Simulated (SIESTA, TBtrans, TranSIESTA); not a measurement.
# 7 atomic layers of Ge(001) between NiSi2(001) leads (relaxed at zero bias, lead layers held): electron transport, part 2 of 4

A study of how the conductance of 7 atomic layers of Ge(001) between NiSi2(001) leads (relaxed at zero bias, lead layers held) changes with the level of theory. The current runs along the third cell vector; the first and last atoms are layers of the leads.

SIESTA 5.4.2, TranSIESTA 5.4.2 and TBtrans 5.4.2; PBE, numerical atomic orbitals (DZP), PseudoDojo norm-conserving files converted to PSML; other levels are named step by step (the session's first sound run).

So far. Step 2 (Relaxation with the leads held): The path lists 10 of the run's 14 geometries, picked evenly, with step numbers rebuilt afterwards that can be off by one. From the first geometry to the last the energy changes by -0.977 eV. Step 3 (One principal layer of the lead): SIESTA lists orbital radii in bohr. The longest on the lead's atoms, 6.84 bohr, is 3.62 Å, so two such orbitals overlap up to 7.24 Å; the nearest atoms of layers two apart are 12.39 Å apart.

### Step 4. Self-consistent junction, 0 V

This step: PBE, numerical atomic orbitals (DZP), PseudoDojo norm-conserving files converted to PSML; open system by non-equilibrium Green functions (TranSIESTA 5.4.2).

System of this step: 7 atomic layers of Ge(001) between NiSi2(001) leads as built, then relaxed. The cell holds 45 atoms: 12 Ni, 26 Si and 7 Ge. Its edges and angles: a = 3.847 Å, b = 3.847 Å, c = 44.632 Å, α = 90.0°, β = 90.0°, γ = 90.0°. Regions: left electrode layer, 12 atoms (4 Ni and 8 Si); scattering region, 21 atoms (4 Ni, 10 Si and 7 Ge); right electrode layer, 12 atoms (4 Ni and 8 Si). The structure's axis is c.

Now the junction itself. A periodic cycle gives a start, then the density is found from Green functions with open boundaries, summed on a complex contour that starts below the deepest valence shell.

File DEV.fdf:

```
SystemLabel DEV
NumberOfAtoms 45
NumberOfSpecies 3
%block ChemicalSpeciesLabel
  1 28 Ni
  2 14 Si
  3 32 Ge
%endblock ChemicalSpeciesLabel
LatticeConstant 1.0 Ang
%block LatticeVectors
  3.846661 0.000000 0.000000
  0.000000 3.846661 0.000000
  0.000000 0.000000 44.632000
%endblock LatticeVectors
AtomicCoordinatesFormat Ang
%block AtomicCoordinatesAndAtomicSpecies
  0.000000 0.000000 0.680000 1
  1.923330 0.000000 2.040000 2
  0.000000 1.923330 2.040000 2
  1.923330 1.923330 3.400000 1
  1.923330 0.000000 4.760000 2
  0.000000 1.923330 4.760000 2
  0.000000 0.000000 6.120000 1
  1.923330 0.000000 7.480000 2
  0.000000 1.923330 7.480000 2
  1.923330 1.923330 8.840000 1
  1.923330 0.000000 10.200000 2
  0.000000 1.923330 10.200000 2
  -0.000000 -0.000000 11.502927 1
  1.923330 0.000000 12.801084 2
  -0.000000 1.923330 12.805915 2
  1.923331 1.923331 14.120842 1
  1.923332 0.000002 15.344255 2
  0.000000 1.923330 15.506596 2
  0.000000 -0.000001 17.119280 3
  1.923330 -0.000000 18.728407 3
  1.923330 1.923330 20.188045 3
  -0.000001 1.923329 21.635857 3
  -0.000013 -0.000002 23.085093 3
  1.923320 -0.000000 24.545662 3
  1.923330 1.923330 26.160040 3
  1.923330 -0.000000 27.955694 2
  -0.000000 1.923330 27.791296 2
  -0.000000 -0.000000 29.190030 1
  1.923330 -0.000000 30.523283 2
  -0.000000 1.923330 30.525308 2
  1.923330 1.923331 31.835173 1
  1.923330 -0.000000 33.142182 2
  -0.000000 1.923331 33.148925 2
  0.000000 0.000000 34.432000 1
  1.923330 0.000000 35.792000 2
  0.000000 1.923330 35.792000 2
  1.923330 1.923330 37.152000 1
  1.923330 0.000000 38.512000 2
  0.000000 1.923330 38.512000 2
  0.000000 0.000000 39.872000 1
  1.923330 0.000000 41.232000 2
  0.000000 1.923330 41.232000 2
  1.923330 1.923330 42.592000 1
  1.923330 0.000000 43.952000 2
  0.000000 1.923330 43.952000 2
%endblock AtomicCoordinatesAndAtomicSpecies
XC.Functional GGA
XC.Authors PBE
PAO.BasisSize DZP
PAO.EnergyShift 0.01 Ry
PAO.SplitNorm 0.15
Mesh.Cutoff 300 Ry
ElectronicTemperature 300 K
Spin non-polarized
MaxSCFIterations 200
SCF.MustConverge true
SCF.DM.Tolerance 0.002
SCF.H.Tolerance 0.03 eV
TS.SCF.DM.Tolerance 0.0001
TS.SCF.H.Tolerance 2.205e-04 Ry
SCF.Mixer.Method Pulay
SCF.Mixer.Weight 0.05
SCF.Mixer.History 10
WriteMullikenPop 1
%block kgrid.MonkhorstPack
  8 0 0 0.0
  0 8 0 0.0
  0 0 2 0.0
%endblock kgrid.MonkhorstPack
%block TS.Elecs
  Left
  Right
%endblock TS.Elecs
%block TS.Elec.Left
  HS ELEC.TSHS
  DM-init bulk
  chemical-potential Left
  semi-inf-direction -A3
  electrode-position 1
  bulk true
  Eta 0.0001 eV
  Out-of-core true
  tbt.Out-of-core false
%endblock TS.Elec.Left
%block TS.Elec.Right
  HS ELEC.TSHS
  DM-init bulk
  chemical-potential Right
  semi-inf-direction +A3
  electrode-position end -1
  bulk true
  Eta 0.0001 eV
  Out-of-core true
  tbt.Out-of-core false
%endblock TS.Elec.Right
%block TS.ChemPots
  Left
  Right
%endblock TS.ChemPots
%block TS.ChemPot.Left
  mu V/2
  contour.eq
    begin
      C-Left
      T-Left
    end
%endblock TS.ChemPot.Left
%block TS.Contour.C-Left
  part circle
  from -130.0 eV + V/2 to -10 kT + V/2
  points 40
  method g-legendre
%endblock TS.Contour.C-Left
%block TS.Contour.T-Left
  part tail
  from prev to inf
  points 10
  method g-fermi
%endblock TS.Contour.T-Left
%block TS.ChemPot.Right
  mu -V/2
  contour.eq
    begin
      C-Right
      T-Right
    end
%endblock TS.ChemPot.Right
%block TS.Contour.C-Right
  part circle
  from -130.0 eV - V/2 to -10 kT - V/2
  points 40
  method g-legendre
%endblock TS.Contour.C-Right
%block TS.Contour.T-Right
  part tail
  from prev to inf
  points 10
  method g-fermi
%endblock TS.Contour.T-Right
TS.Elecs.Neglect.Principal true
TS.Contours.Eq.Pole 2.5 eV
%block TS.Contours.nEq
  neq
%endblock TS.Contours.nEq
%block TS.Contour.nEq.neq
  part line
  from -|V|/2 - 5 kT to |V|/2 + 5 kT
  delta 0.02 eV
  method mid-rule
%endblock TS.Contour.nEq.neq
Diag.ParallelOverK true
SaveElectrostaticPotential true
DM.UseSaveDM true
SolutionMethod transiesta
TS.Voltage 0 eV
TS.SCF.dQ.Converge false
TS.Contours.nEq.Eta 0.005 eV
```

Run with:

```bash
OMP_NUM_THREADS=1 mpirun -n 8 siesta DEV.fdf > dzp.scf0.out
```

The log of the run:

```text
[set-up: chosen lines alone; mixer, timer, moment and ruler lines and repeats of a warning are left out throughout]
                           *  WELCOME TO SIESTA  *
reinit: Reading from file DEV.fdf
reinit: System Label: DEV
Semicore shell(s) with  8 electrons included in the valence for Ni
Semicore shell(s) with 10 electrons included in the valence for Ge
# WARNING: This information might be incomplete!
siesta: System type = bulk
initatomlists: Number of atoms, orbitals, and projectors:     45   692   810
redata: Spin configuration                          = none
redata: Mesh Cutoff                                 =   300.0000 Ry
redata: Max. number of SCF Iter                     =      200
Total number of electrons:   418.000000
siesta: k-grid: Number of k-points = 77
Electrode: Left has very few k-points in the semi-infinite direction, at least 20 is recommended.
ts: Voltage                                         =    0.0000 Volts
ts: Electronic temperature                          =  300.000000 K
ts: Solution method                                 =    BTD
ts:           >> Electrodes <<
ts: >> Left
ts:   Semi-infinite direction for electrode         = negative wrt. E3
ts:   Chemical shift                                =    0.000000 eV
ts:   Electronic temperature                        =  300.000000 K
ts:   Bulk H, S in electrode region                 =    T
ts: >> Right
ts:   Semi-infinite direction for electrode         = positive wrt. E3
ts:   Chemical shift                                =    0.000000 eV
ts:   Electronic temperature                        =  300.000000 K
ts:   Bulk H, S in electrode region                 =    T
ts:            >> Residual contour <<
ts:    Number of poles                              =   16
ts:          >> Equilibrium contour <<
 Left principal cell is perfect!
 Right principal cell is perfect!
Attempting to read DM, EDM from TSDE file... Failed...
Attempting to read DM from file... Failed...
transiesta: Initialization run using siesta
InitMesh: MESH = 48 x 48 x 480 = 1105920
InitMesh: Mesh cutoff (required, used) =   300.000   319.663 Ry
[...]
iscf     Eharris(eV)        E_KS(eV)     FreeEng(eV)     dDmax    Ef(eV) dHmax(eV)
   scf:    1   -73181.830491   -74299.426823   -74299.445393  1.606414 -2.478640124.526971
   scf:    2   -55079.488641   -68535.849629   -68535.892370  0.567245 -0.901116**********
   scf:    3   -75227.022174   -74652.759381   -74652.801255  0.641253 -2.729671 64.804038
   scf:    4   -74732.759436   -74715.809098   -74715.839701  0.123489 -2.793015 39.730791
   scf:    5   -74657.361657   -74712.329368   -74712.364663  0.097051 -2.868808 77.647901
   scf:    6   -74609.521468   -74699.533707   -74699.567968  0.161484 -3.150192122.072689
   scf:    7   -74801.877409   -74764.037964   -74764.069356  0.068813 -3.460677 57.690349
   scf:    8   -74781.601984   -74774.476003   -74774.505964  0.031259 -3.576300 33.497411
   scf:    9   -74776.089054   -74779.027319   -74779.054441  0.024312 -3.748503  7.690888
   scf:   10   -74779.701582   -74779.461465   -74779.489123  0.008791 -3.740023  3.022939
   scf:   11   -74779.102976   -74779.520048   -74779.549378  0.029573 -3.729359  6.240790
   scf:   12   -74779.637224   -74779.734550   -74779.763272  0.006568 -3.749365  2.157123
[... 99 further cycles ...]
ts-scf:   91   -87134.352526   -87134.376831   -87134.376831  0.000798 -3.754257  0.013764
ts-q:         D        E1        C1        E2        C2         dQ
ts-q:   208.425   102.143     1.760   102.143     1.660 -0.112E-01
ts-scf:   92   -87134.427555   -87134.402177   -87134.402177  0.000850 -3.754257  0.044864
ts-q:   208.425   102.143     1.760   102.143     1.660 -0.126E-01
ts-scf:   93   -87134.359733   -87134.381009   -87134.381009  0.000496 -3.754257  0.015104
ts-q:   208.425   102.143     1.759   102.143     1.660 -0.126E-01
ts-scf:   94   -87134.392691   -87134.386851   -87134.386851  0.000359 -3.754257  0.013137
ts-q:   208.425   102.143     1.759   102.143     1.661 -0.128E-01
ts-scf:   95   -87134.402459   -87134.394660   -87134.394660  0.000609 -3.754257  0.010696
ts-q:   208.426   102.143     1.758   102.143     1.661 -0.126E-01
ts-scf:   96   -87134.401578   -87134.398115   -87134.398115  0.000589 -3.754257  0.005693
ts-q:   208.426   102.143     1.758   102.143     1.661 -0.126E-01
ts-scf:   97   -87134.398831   -87134.398474   -87134.398474  0.000248 -3.754257  0.003235
ts-q:   208.426   102.143     1.758   102.143     1.661 -0.127E-01
ts-scf:   98   -87134.400717   -87134.399598   -87134.399598  0.000324 -3.754257  0.007028
ts-q:   208.426   102.143     1.757   102.143     1.661 -0.128E-01
ts-scf:   99   -87134.399317   -87134.399459   -87134.399459  0.000597 -3.754257  0.006593
ts-q:   208.426   102.143     1.757   102.143     1.661 -0.127E-01
ts-scf:  100   -87134.398287   -87134.398871   -87134.398871  0.000109 -3.754257  0.005443
ts-q:   208.426   102.143     1.757   102.143     1.661 -0.127E-01
ts-scf:  101   -87134.401675   -87134.400272   -87134.400272  0.000115 -3.754257  0.001678
ts-q:   208.426   102.143     1.757   102.143     1.661 -0.126E-01
ts-scf:  102   -87134.400217   -87134.400244   -87134.400244  0.000057 -3.754257  0.000957
SCF Convergence by DM+H criterion
max |DM_out - DM_in|         :     0.0000574212
max |H_out - H_in|      (eV) :     0.0009570456
     Q(TS) - Q(dev)          :    -0.0126429974
SCF cycle converged after 102 iterations
[...]
siesta: E_KS(eV) =           -74785.3751
[...]
Max    6.990305    constrained
[...]
Max    6.990305    constrained
[...]
transiesta: Charge distribution, target =    418.00000
Total charge                  [Q]  :    417.98736
Device                        [D]  :    208.42634
Left                          [E1] :   102.14271
Left                 / device [C1] :     1.75735
Right                         [E2] :   102.14271
Right                / device [C2] :     1.66095
Other                         [O]  :      1.85729
Excess charge                [dQ]  : -1.26430E-02
[...]
siesta: Final energy (eV):
siesta:  Band Struct. =  -11764.809025
siesta:       Kinetic =   39711.757170
siesta:       Hartree =   30265.493443
siesta:         Edftu =       0.000000
siesta:       Eso     =       0.000000
siesta:    Ext. field =       0.000000
siesta:         Exch. =  -11560.084562
siesta:         Corr. =    -728.543732
siesta:     Bulk bias =       0.000000
siesta:   Exch.-corr. =  -12288.628294
siesta:  Ion-electron = -100784.390997
siesta:       Ion-ion =  -31689.606443
siesta:       Ekinion =       0.000000
siesta: D3 dispersion =       0.000000
siesta:         Total =  -74785.375121
ts:         E-dN  =       0.000000
ts:     Band Stru =   -5504.240699
ts:       Kinetic =   21840.014401
ts:      Ion-elec =  -95261.673351
ts:         Total =  -87134.400244
siesta:         Fermi =      -3.754257
[...]
WARNING: BASIS_ENTHALPY and BASIS_HARRIS_ENTHALPY files are deprecated. They will be removed in future releases.
[...]
Job completed
Job completed
```

Elapsed: 24 min, on 8 MPI ranks of Arm Neoverse V2, shared host; peak memory 3.1 GiB.

Numbers from this step:

* orbitals: 692
* excess charge of the open region: -0.0126 e

The open region is not held to a fixed charge; it ends 0.013 electron under neutrality, which is small.

### Step 5. Transmission at zero bias

This step: PBE, numerical atomic orbitals (DZP), PseudoDojo norm-conserving files converted to PSML; open system by non-equilibrium Green functions (TBtrans 5.4.2).

T(E) comes from the Green function of the saved Hamiltonian with both leads attached, energy by energy.

File TBT.fdf:

```
TS.Voltage 0 eV
%block TBT.k
  14 0 0 0.0
  0 14 0 0.0
  0 0 1 0.0
%endblock TBT.k
%block TBT.Contour.line
  from -0.62 eV to 0.62 eV
  delta 0.04 eV
  method mid-rule
%endblock TBT.Contour.line
TBT.T.Bulk true
TBT.DOS.Gf true
TBT.T.Eig 0
TBT.Elecs.Eta 0.0001 eV
%include DEV.fdf
```

Run with:

```bash
OMP_NUM_THREADS=1 mpirun -n 8 tbtrans TBT.fdf > dzp.tbt0.out
```

The log of the run:

```text
[set-up: chosen lines alone; mixer, timer, moment and ruler lines and repeats of a warning are left out throughout]
                           *  WELCOME TO TBtrans  *
reinit: Reading from file TBT.fdf
reinit: System Label: DEV
tbt: Number of transport k-points = 100
tbt: Electronic temperature (reference)             =  300.0000 K
tbt: No applied bias
tbt:           >> Electrodes <<
tbt: >> Left
tbt:   Chemical shift                               =    0.000000 eV
tbt:   Electronic temperature                       =  300.000000 K
tbt:   Electrode self-energy imaginary Eta          =  0.1000E-03 eV
tbt: >> Right
tbt:   Chemical shift                               =    0.000000 eV
tbt:   Electronic temperature                       =  300.000000 K
tbt:   Electrode self-energy imaginary Eta          =  0.1000E-03 eV
ts:              >> TBtrans contour <<
 Left principal cell is perfect!
 Right principal cell is perfect!
Region (21): [A]-device
  [ 13 -- 33 ]
  [ 1 -- 12 ]
  [ 13 -- 19 ]
  [ 34 -- 45 ]
  [ 26 -- 33 ]
Region (4): [TRI] device region
tbt: [memory] sum of electrode and sparse: 26.381 MB
tbt: Estimated file size of DEV.TBT.nc: 8.229 MB
[...]
Currents (ensure entire Fermi function window):
Left -> Right, V [V] / I [A]:  0.00000     V /  0.00000     A
Left -> Right, V [V] / P [W]:  0.00000     V /  0.00000     W
```

Wall time 2.8 min (8 MPI ranks); peak memory 0.57 GiB.

This step gave:

- transmission at the Fermi level: 0.1637
- open channels of the lead: 0.9840
- conductance: 0.1754 G₀
- conductance per area: 9.18e13 S/m²

One spin. The transmission by energy, zero at the Fermi level:

energy (eV), transmission and a bar from the least value:
```
   -0.600      0.273 ##############################
   -0.560      0.241 #######################
   -0.480      0.204 ###############
   -0.440      0.202 ##############
   -0.360      0.174 ########
   -0.320      0.139 #
   -0.240      0.136 
   -0.200      0.185 ###########
   -0.160      0.227 ####################
   -0.080      0.183 ##########
   -0.040      0.180 ##########
    0.000      0.164 ######
    0.040      0.181 ##########
    0.080      0.185 ###########
    0.160      0.197 #############
    0.200      0.185 ###########
    0.240      0.190 ############
    0.320      0.185 ###########
    0.360      0.202 ###############
    0.440      0.201 ##############
    0.480      0.185 ###########
    0.520      0.227 ####################
    0.560      0.213 #################
    0.600      0.220 ##################
```

At the mean Fermi level; k in fractions of b1, b2. Transmission by k, the first 40 of 100 rows:

```csv
k1,k2,weight,t
-0.4286,0,0.0102,3.94e-9
-0.3571,0,0.0102,7.47e-5
-0.2857,0,0.0102,0.03626
-0.2143,0,0.0102,0.4255
-0.1429,0,0.0102,0.4377
-0.07143,0,0.0102,0.9562
0,0,0.005102,1.221
0.5,0,0.005102,7.35e-10
-0.4286,0.07143,0.0102,2.21e-10
-0.3571,0.07143,0.0102,8.69e-10
-0.2857,0.07143,0.0102,0.001888
-0.2143,0.07143,0.0102,0.01706
-0.1429,0.07143,0.0102,0.1735
-0.07143,0.07143,0.0102,1.007
0,0.07143,0.0102,0.9022
0.07143,0.07143,0.0102,1.007
0.1429,0.07143,0.0102,0.1735
0.2143,0.07143,0.0102,0.01706
0.2857,0.07143,0.0102,0.001888
0.3571,0.07143,0.0102,8.69e-10
0.4286,0.07143,0.0102,2.21e-10
0.5,0.07143,0.0102,8.28e-11
-0.4286,0.1429,0.0102,3.45e-10
-0.3571,0.1429,0.0102,1.18e-9
-0.2857,0.1429,0.0102,5.21e-9
-0.2143,0.1429,0.0102,0.1089
-0.1429,0.1429,0.0102,0.4725
-0.07143,0.1429,0.0102,0.228
0,0.1429,0.0102,0.7805
0.07143,0.1429,0.0102,0.228
0.1429,0.1429,0.0102,0.4725
0.2143,0.1429,0.0102,0.1089
0.2857,0.1429,0.0102,5.21e-9
0.3571,0.1429,0.0102,1.18e-9
0.4286,0.1429,0.0102,3.45e-10
0.5,0.1429,0.0102,3.71e-10
-0.4286,0.2143,0.0102,2.49e-10
-0.3571,0.2143,0.0102,7.84e-4
-0.2857,0.2143,0.0102,0.00807
-0.2143,0.2143,0.0102,0.4613
```

Mulliken DOS an atom, one spin over height of the atomic layer and energy from the Fermi level.

Ten even steps from '0' (0.027 states/eV) to '9' (0.295 states/eV), each cell a mean:
```
7576652335446576
6353431114655354
6353431112434353
7575542213435353
7574542224446564
6343320103334342
6242320001224242
6253320002335353
6364430003557363
5244310001355242
6299520002335242
6242320002325252
7263441113436262
5153331013446252
5143321113445241
3132110001112131
2111000000111130
2121100000124240
2133100000123120
2132100000123120
2122110001112121
3132210001122121
```
Columns: height of the atomic layer (Å) from 11.5 to 33.1 (not evenly spaced); rows upwards: energy from the Fermi level (eV) from -0.6 to 0.6.

One spin. Table of open channels of the lead by energy, zero at the Fermi level:

```
energy (eV)  open channels of the lead
     -0.600                      0.954
     -0.560                      0.953
     -0.520                      0.933
     -0.480                      0.851
     -0.440                      0.831
     -0.400                      0.901
     -0.360                      0.826
     -0.320                      0.895
     -0.280                      0.800
     -0.240                      0.841
     -0.200                      0.923
     -0.160                       1.00
     -0.120                      0.923
     -0.080                      0.942
     -0.040                      0.943
      0.000                      0.984
      0.040                       1.02
      0.080                       1.07
      0.120                       1.17
      0.160                       1.23
      0.200                       1.35
      0.240                       1.21
      0.280                       1.33
      0.320                       1.37
      0.360                       1.43
      0.400                       1.42
      0.440                       1.43
      0.480                       1.43
      0.520                       1.51
      0.560                       1.41
      0.600                       1.53
```

One spin; device region. Table of density of states, device by energy, zero at the Fermi level; read off at these points:

energy (eV), density of states, device (states/eV) and a bar from the least value:
```
   -0.600       1.55 ####
   -0.560       1.55 ####
   -0.520       1.43 ###
   -0.480       1.47 ###
   -0.440       1.60 ####
   -0.400       1.53 ####
   -0.360       1.50 ###
   -0.320       1.15 
   -0.280       1.25 #
   -0.240       1.74 ######
   -0.200       2.40 ############
   -0.160       2.43 ############
   -0.120       2.60 ##############
   -0.080       2.68 ###############
   -0.040       2.07 #########
    0.000       2.47 #############
    0.040       2.96 #################
    0.080       2.23 ##########
    0.120       2.69 ###############
    0.160       3.11 ###################
    0.200       2.27 ###########
    0.240       2.21 ##########
    0.280       2.09 #########
    0.320       2.52 #############
    0.360       3.18 ####################
    0.400       3.85 ##########################
    0.440       2.50 #############
    0.480       2.44 ############
    0.520       3.32 #####################
    0.560       2.35 ############
    0.600       4.27 ##############################
```

The conductance is 0.175 G0. By hand: With G0 = 2e²/h = 77.48 µS, G = 0.175 × 77.48 µS = 13.6 µS, a resistance of 73.6 kΩ a cell. Per area that is a resistance of 0.0109 Ω µm², or 8.96 fΩ m² once the contact resistance of the lead's 0.9904 channels (thermal mean) is taken off.

(Continued in part 3 of 4.)

[Logs are printed without paths, hosts, clocks, repeated set-up lines and the standing remarks that a program may print on its own settings, such as how far it seeks lower states.]

[Hosts, paths, dates, database ids (printed as entryN), source tags and the programs' standing remarks are cut or masked in the printed files.]

[The hand estimate by Mott's formula is printed only where it lies within 25 % of the full integral.]
